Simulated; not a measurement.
**TePtS monolayer, Janus: phonons and vibrational spectra**

Aim: the phonons of TePtS monolayer, Janus at a cell relaxed beforehand at this level. After the zone centre comes a 6×6×1 q mesh on a 12×12×1 k mesh.

Program: an electronic-structure code. Level of theory: DFT LDA, scalar-relativistic, plane waves, PAW; PAW set soft_1. Results are calculated unless marked as measured.

## 1. The structure

The cell holds 3 atoms: 1 Pt, 1 S and 1 Te. Cell: a = 3.732 Å, b = 3.732 Å, c = 30.000 Å, α = 90.0°, β = 90.0°, γ = 120.0°. Vacuum lies along c.

## 2. Zone-centre response

The cell comes from relaxations at this level that are not shown. The zone centre comes first: it holds the modes that light can see, as far as symmetry allows. The response to a homogeneous field gives the Born charges and the dielectric tensor, and its change with displacement the Raman tensors.

File input.yaml:

```yaml
crystal:
  lattice:
    - [3.7318271208, 0.0, 0.0]
    - [-1.8659135604, 3.2318570891, 0.0]
    - [0.0, 0.0, 30.0]
  atoms:
    - { symbol: Pt, position: [0.0, 0.0, 0.3351291675] }
    - { symbol: S, position: [0.3333333333, 0.6666666667, 0.3740054571] }
    - { symbol: Te, position: [0.6666666667, 0.3333333333, 0.287532042] }
  periodic: [true, true, false]
kpoints:
  mp_grid: { grid: [12, 12, 1] }
hamiltonian:
  xc: lda
  pseudopotentials: { kind: paw, paw: { folder: soft_1 }, xc_functional: pbe }
scf:
  occupations: { method: fixed }
output:
  eigenvalues: true
phonons:
  method: dfpt
  dielectric: true
  raman: true
```

On the command line:

```bash
> dft run input.yaml --threads 4 --pin off --max-ram 16384MiB --backend cpu --events-out ev --progress --plain --runs-dir out
```

Numbers of over 12 decimals in the logs are rounded to 6 here.

The log of the run:

```text
Warning: phonons.dielectric: true without phonons.rigid_motions: the static dielectric tensor ε⁰ will be withheld (ε∞, Z* and the rows of modes are given); for a crystal or a slab, whose only rigid motions are the translations, set phonons.rigid_motions: translations
Engine: dft, aarch64-unknown-linux-gnu
Pseudopotentials: kind: paw
Pseudopotential: Pt, paw, valence charge 18, recommended cutoff 420 eV (normal), soft_1/Pt.paw
Pseudopotential: S, paw, valence charge 6, recommended cutoff 420 eV (normal), soft_1/S.paw
Pseudopotential: Te, paw, valence charge 16, recommended cutoff 420 eV (normal), soft_1/Te.paw
Functional definition: SPW92
  exchange = slater_x
  correlation = pw_c
Crystal: 3 atoms, lattice volume = 361.822 Å³
Basis set: ecut = 420 eV, 7109 PW (Γ), exchange–correlation on 50×50×432 points (8 copies of the dense FFT grid, shifted against one another)
Bands: 24, of which v1, the nominal top of the filled ones, is band 20 counted from 1 (19 counted from 0)
Symmetry: 6 space group operations
k-points: 43 of 144 (irreducible under 2 space group operations, time reversal used)
Non-local potential: Pt, projectors of the file, l = 0: 3, l = 1: 2, l = 2: 2, l = 3: 1
Non-local potential: S, projectors of the file, l = 0: 2, l = 1: 2, l = 2: 1
Non-local potential: Te, projectors of the file, l = 0: 2, l = 1: 2, l = 2: 2, l = 3: 1
PAW form: soft (Blöchl's): semilocal exchange-correlation on the pseudo side does not see the compensation charge
PAW frozen core: Pt, regenerated for the run's functional, and the local potential with it (the file was generated under x = pbe(κ = 0.804, μ = 0.219515), c = pbe(β = 0.066725))
PAW frozen core: S, regenerated for the run's functional, and the local potential with it (the file was generated under x = pbe(κ = 0.804, μ = 0.219515), c = pbe(β = 0.066725))
PAW frozen core: Te, regenerated for the run's functional, and the local potential with it (the file was generated under x = pbe(κ = 0.804, μ = 0.219515), c = pbe(β = 0.066725))
PAW one-centre angular grid: Pt, 590 points (default); XC on 64 Gauss nodes
PAW one-centre angular grid: S, 110 points (default); XC on 64 Gauss nodes
PAW one-centre angular grid: Te, 590 points (default); XC on 64 Gauss nodes
Initial density: superposition of atomic densities (neutral atoms: chi_scale 0, normalization atom)
Initial wavefunctions: pseudopotential atomic-orbital guess
Functional: x = slater, c = lda
SCF iter   1: F=—  HF=-19944.823707 eV  |F-HF|=—  |Δ(HF+E_count)|=         —  Δρ=3.26e-2  dr2=5.31e0  ethr=3.10e-3  ⟨swp⟩=7.8  Hψ=5928  notcnv=0  defer=85
preconditioner: auto → Resta (q_TF=auto, 1.890 Å⁻¹)  ε∞=2.1  [insulator: Δε(μ)=1.447 eV  Ē_g=8.653 eV  n_scr=18 (ndim 8)  ℏωp=9.2 eV  f_vac=0.779  ε∞_Penn≈2.1  vacuum switching on, ρ_ref=5.4e-3 e/Å³]
SCF iter   2: F=—  HF=-19944.676589 eV  |F-HF|=—  |Δ(HF+E_count)|=   1.47e-1  Δρ=2.34e-2  dr2=8.58e0  ethr=3.10e-3  ⟨swp⟩=5.4  Hψ=3215  notcnv=0  defer=86
SCF iter   3: F=—  HF=-19943.923429 eV  |F-HF|=—  |Δ(HF+E_count)|=   7.53e-1  Δρ=9.63e-3  dr2=1.42e0  ethr=3.10e-3  ⟨swp⟩=5.3  Hψ=2571  notcnv=0  defer=86
SCF iter   4: F=—  HF=-19943.795025 eV  |F-HF|=—  |Δ(HF+E_count)|=   1.28e-1  Δρ=7.12e-3  dr2=1.09e-1  ethr=3.10e-3  ⟨swp⟩=3.2  Hψ=1632  notcnv=0  defer=83
SCF iter   5: F=—  HF=-19943.788684 eV  |F-HF|=—  |Δ(HF+E_count)|=   6.34e-3  Δρ=1.84e-3  dr2=1.41e-1  ethr=2.73e-4  ⟨swp⟩=4.6  Hψ=2217  notcnv=0  defer=86
SCF iter   6: F=—  HF=-19943.776862 eV  |F-HF|=—  |Δ(HF+E_count)|=   1.18e-2  Δρ=3.92e-4  dr2=3.25e-3  ethr=2.73e-4  ⟨swp⟩=3.2  Hψ=1301  notcnv=0  defer=86
SCF iter   7: F=—  HF=-19943.777720 eV  |F-HF|=—  |Δ(HF+E_count)|=   8.58e-4  Δρ=2.59e-4  dr2=2.63e-4  ethr=8.13e-6  ⟨swp⟩=3.5  Hψ=2514  notcnv=0  defer=86
SCF iter   8: F=—  HF=-19943.777768 eV  |F-HF|=—  |Δ(HF+E_count)|=   4.75e-5  Δρ=2.28e-4  dr2=1.25e-3  ethr=6.56e-7  ⟨swp⟩=3.2  Hψ=2367  notcnv=0  defer=86
SCF iter   9: F=—  HF=-19943.777651 eV  |F-HF|=—  |Δ(HF+E_count)|=   1.16e-4  Δρ=4.98e-5  dr2=2.52e-5  ethr=6.56e-7  ⟨swp⟩=2.6  Hψ=1446  notcnv=0  defer=86
SCF iter  10: F=—  HF=-19943.777647 eV  |F-HF|=—  |Δ(HF+E_count)|=   4.70e-6  Δρ=6.06e-6  dr2=2.31e-7  ethr=6.31e-8  ⟨swp⟩=2.9  Hψ=1980  notcnv=0  defer=86
[...]
SCF iter  13: F=—  HF=-19943.777750 eV  |F-HF|=—  |Δ(HF+E_count)|=   5.22e-9  Δρ=4.34e-7  dr2=2.30e-9  ethr=8.73e-11  ⟨swp⟩=3.2  Hψ=1889  notcnv=0  defer=86
SCF iter  14: F=—  HF=-19943.777750 eV  |F-HF|=—  |Δ(HF+E_count)|=  7.28e-12  Δρ=1.02e-7  dr2=1.08e-10  ethr=5.76e-12  ⟨swp⟩=3.4  Hψ=2192  notcnv=0  defer=86
SCF iter  15: F=-19943.777750 eV  HF=-19943.777750 eV  |F-HF|=6.55e-11  |Δ(HF+E_count)|=  7.28e-11  Δρ=2.40e-8  dr2=3.09e-12  ethr=1.00e-12  ⟨swp⟩=24.4  Hψ=11703  notcnv=0
SCF 1 converged in 15 iterations: F = -19943.777750 eV  dr2 = 3.09e-12
  greatest PAW one-centre occupation: 1.000 electrons in one spin orbital (limit 2), on the Pt atom at site 0 (counted from 0), in its partial waves of l = 0
DFPT response loops at Γ: preconditioner auto → none (the input reference at scf.mixing.eps_inf says where Resta's filter doesn't serve); β = 0.50; Broyden in place of MSR1
── the response to a field inside a basis, on 16×16×2 k-points: an SCF that follows is theirs, and a resumed run solves both again ──
Bands: 21, of which v1, the nominal top of the filled ones, is band 20 counted from 1 (19 counted from 0)
k-points: 136 of 512 (irreducible under 2 space group operations, time reversal used)
Initial density: handed on by an earlier stage of this run
Initial wavefunctions: pseudopotential atomic-orbital guess (no wavefunctions were taken with the density)
Eigensolver: Dense (136 Hₖ)
SCF iter   1: F=—  HF=-19943.764764 eV  |F-HF|=—  |Δ(HF+E_count)|=         —  Δρ=8.29e-5  dr2=5.63e-6  ethr=1.00e-1
preconditioner: auto → Resta (q_TF=auto, 1.890 Å⁻¹)  ε∞=3.1  [insulator: Δε(μ)=0.845 eV  Ē_g=6.360 eV  n_scr=18 (ndim 8)  ℏωp=9.2 eV  f_vac=0.782  ε∞_Penn≈3.1  vacuum switching on, ρ_ref=2.9e-3 e/Å³]
SCF iter   2: F=—  HF=-19943.764765 eV  |F-HF|=—  |Δ(HF+E_count)|=   7.95e-7  Δρ=4.17e-5  dr2=1.49e-6  ethr=1.41e-8
SCF iter   3: F=—  HF=-19943.764766 eV  |F-HF|=—  |Δ(HF+E_count)|=   6.70e-7  Δρ=1.32e-5  dr2=1.81e-6  ethr=3.72e-9
SCF iter   4: F=—  HF=-19943.764765 eV  |F-HF|=—  |Δ(HF+E_count)|=   2.23e-7  Δρ=2.57e-6  dr2=1.13e-7  ethr=3.72e-9
SCF iter   5: F=—  HF=-19943.764765 eV  |F-HF|=—  |Δ(HF+E_count)|=   1.83e-9  Δρ=1.73e-6  dr2=2.87e-8  ethr=2.83e-10
SCF iter   6: F=—  HF=-19943.764765 eV  |F-HF|=—  |Δ(HF+E_count)|=  7.35e-10  Δρ=5.94e-7  dr2=2.38e-9  ethr=7.18e-11
SCF iter   7: F=-19943.764765 eV  HF=-19943.764765 eV  |F-HF|=8.73e-11  |Δ(HF+E_count)|=  6.40e-10  Δρ=1.07e-7  dr2=6.06e-11  ethr=5.95e-12
SCF 1 converged in 7 iterations: F = -19943.764765 eV  dr2 = 6.06e-11
DFPT response loops at Γ: mixed as the last ones told, above
DFPT response loops at Γ: mixed as the last ones told, above
SCF converged after 15 iterations
Free energy (F): -19943.777750 eV
Harris-Foulkes:  -19943.777750 eV  (|F-HF|=6.55e-11)
Internal energy: -19943.777750 eV  (E = F + TS)
E sigma→0 (E₀):  -19943.777750 eV
Fermi energy:    -5.709639 eV
--- Per-component energies (eV) ---
  E_band       = -1218.520105
  E_kinetic    = 877.145127
  E_local      = -79177.637107  (includes V_loc(G=0)·N_el)
  E_nonlocal   = 317.930490
  E_hartree    = 38977.296581
  E_xc         = -441.282786
  E_vxc        = -456.743838  (∫ρ·V_xc dr)
  E_paw        = -14303.114841  (= ΣΔE_a)
  E_vpaw       = -733.808915  (= ΣTr[D̂ρ^β])
  E_aug_tail   = 0.001186  (compensation charges beyond the density's cutoff)
  E_ewald      = 33804.587852
  E_core_change = 1.295748  (= ΣΔE_core)
  E_smearing   = -0.000000  (= −TS)
  E_closure    = 0.000000  (closes the sum)
  Σ components = -19943.777750   (vs F -19943.777750, Δ=0.00e0)
--- Band table (eV; the first three rows and the last of 43) ---
  k-point 0: bands = [... 16 lower, -7.5121, -6.2157, -5.7548, -5.7548, -2.6709 (-2.6709°), -2.6709 (-2.6709°), -1.7953, -0.6718]
  k-point 1: bands = [... 16 lower, -7.5918, -6.3187, -5.7733, -5.7671, -3.2545, -2.8209, -1.5790, -0.4489]
  k-point 2: bands = [... 16 lower, -7.9102, -6.4583, -5.9025, -5.7282, -4.2095, -3.0853, -1.1290, -0.1373]
  k-point 42: bands = [... 16 lower, -8.4599, -7.7811, -7.4689, -6.2991, -4.6991, -3.5447, -0.4620, 0.7712]
  ° read free of the cell's end (the report's vacuum.weakly_bound_levels)
--- Phonons (Γ-DFPT): 6 representative perturbations + reference, on 43 of 144 k-points (Σ response iterations 27) ---
  k mesh reduced under 2 symmetry operations, with k and −k counted as one. Each operation leaves every solved perturbation unchanged. A smaller set is not considered because the run solves the response to a homogeneous field
  ASR residual: 1.690e-5 → 0.000e0 eV/Å²; symmetrization residual: 2.203e-5 eV/Å²
  ASR residual per site (eV/Å²): 1.69e-5 1.29e-5 1.95e-6
  Γ frequencies (cm⁻¹): 0.00 0.00 0.00 176.88 176.88 187.88 263.40 263.40 301.01
  ε∞ (high-frequency dielectric tensor):
        4.903067     0.000000     0.000000
        0.000000     4.903067     0.000000
        0.000000     0.000000     1.165920
  α∞ (the layer's polarisability for a field applied outside it; Å, Gaussian; ε∞ is over the cell's 30.000 Å):
        9.317887     0.000000     0.000000
        0.000000     9.317887     0.000000
        0.000000     0.000000     0.396104
  ε⁰ (static dielectric tensor): not given — the deck does not say what the cell's rigid motions are, and on a molecule in a box or a wire the rigid rotations would enter the sum over the modes at Γ. For a crystal or a slab, whose only rigid motions are the translations, set phonons.rigid_motions: translations.
  Born effective charges Z* (e; rows j = field, columns β = displacement):
    site 0:
         2.07471    0.00000    0.00000
         0.00000    2.07471    0.00000
         0.00000    0.00000   -0.03669
    site 1:
        -2.02107   -0.00000   -0.00000
        -0.00000   -2.02107   -0.00000
        -0.00000   -0.00000    0.00531
    site 2:
        -0.05364   -0.00000   -0.00000
        -0.00000   -0.05364   -0.00000
        -0.00000   -0.00000    0.03138
  Z* charge neutrality: 7.487e-4 e pre-enforcement
  solved inside a basis spanned on kpoints, on 16×16×2 k-points: ε∞ is read to err by 2.1e-2, Z* by 2.0e-2 e (field_mesh: kpoints solves on kpoints); Z* is corrected for what the basis lacks
  Raman tensors (in the event stream and the table raman_tensors.tsv): an entry may err by 2.3e1 Å², one of the second-order susceptibility by 1.1e1 pm/V (basis, points and sum rule); their sum over the sites missed zero by 3.079e-3 Å² ahead of its enforcement
  optical modes at Γ without the LO–TO term, one row a degenerate level:
      ω (cm⁻¹)  modes    IR ((D/Å)²/amu)  static Raman (Å⁴/amu)  depolarisation
        176.88      2             0.0357              2207.0115           0.750
        187.88      1             0.0003              2744.3490           0.122
        263.40      2             6.8622               930.7057           0.750
        301.01      1             0.0001              7520.7648           0.128
```

Wall time 24 min (4 threads of Arm Neoverse N1, shared host); peak memory 3.4 GiB; 1.6 h of CPU time.

In the SCF lines HF is the Harris–Foulkes energy and dr2 the Hartree energy of the density residual, in eV; the loop may stop once dr2 is under the threshold and the program's other checks hold. Hψ counts applications of the Hamiltonian.

This step gave:

```
gap on the k-mesh                                       : 0.8533 eV
sum-rule residual before enforcement                    : 1.69e-5 eV/Å²
miss of the charge sum rule                             : 7.49e-4 e
estimated error of the dielectric tensor                : 0.02088
estimated error of the Born charges                     : 0.02032 e
point group                                             : 3m
area per atom                                           : 4.02 Å²
highest optical mode at the zone centre (no LO-TO term) : 301.0 cm⁻¹
lowest optical zone-centre mode                         : 176.9 cm⁻¹
largest Born charge (third of the trace)                : 1.371 e
```

Without the LO-TO term. Patterns of degenerate modes are one choice out of their space. Modes at Γ, with each element's share of the kinetic energy:

```csv
mode,frequency (cm⁻¹),symmetry,Pt %,S %,Te %
1,0.0,acoustic,55,9,36
2,0.0,acoustic,55,9,36
3,0.0,acoustic,55,9,36
4,176.9,E,27,9,64
5,176.9,E,27,9,64
6,187.9,A1,33,3,64
7,263.4,E,18,82,0
8,263.4,E,18,82,0
9,301.0,A1,12,88,0
```

Displacements in mode 4 (176.9 cm⁻¹), the largest set to 1:
```
Pt1 -0.53 -0.02  0.00
S2  -0.76 -0.02  0.00
Te3  1.00  0.03  0.00
```

Displacements in mode 9 (301.0 cm⁻¹), the largest set to 1:
```
Pt1  0.00  0.00 -0.15
S2   0.00  0.00  1.00
Te3  0.00  0.00 -0.02
```

High-frequency dielectric tensor, averaged over the cell of height 30.0 Å or as lengthened by the program, vacuum included. Tensor:

```csv
,x,y,z
x,4.903,0,0
y,0,4.903,0
z,0,0,1.166
```

Born charge (rows field, columns displacement) (e), principal values of the symmetric part by kind of site:

```csv
atom,atoms with these values,low,middle,high,mean
Pt1,1,-0.04,2.07,2.07,1.37
S2,1,-2.02,-2.02,0.01,-1.35
Te3,1,-0.05,-0.05,0.03,-0.03
```

In full for Te3:

```
-0.05  0.00  0.00
 0.00 -0.05  0.00
 0.00  0.00  0.03
```

Transverse modes. Infrared lines, with heights relative to the strongest:

```csv
position (cm⁻¹),label,relative intensity
177,E,0.5
188,A1,0.0
263,E,100
301,A1,0.0
```

Activity x (w_L - w)^4 (n + 1)/w, 532 nm, 300 K; the tensors are static ones, while 532 nm light lies above the computed direct gap, where resonance would change the heights. Lines of the Raman spectrum (strongest = 100):

```csv
position (cm⁻¹),label,relative intensity
177,E,69
188,A1,77
263,E,15
301,A1,100
```

Before it was imposed, the acoustic sum rule was missed by 1.7e-5 eV/Å² and the charge sum rule by 7.5e-4 e. Small misses are needed for a sound result but don't prove that mesh and cutoff are converged. The lowest optical mode is real, 177 cm⁻¹.

(Part 1 of 2 ends here.)

[Logs are printed without paths, hosts, clocks, repeated set-up lines and the standing remarks that a program may print on its own settings, such as how far it seeks lower states.]

[Hosts, paths, dates, database ids (printed as entryN), source tags and the programs' standing remarks are cut or masked in the printed files.]
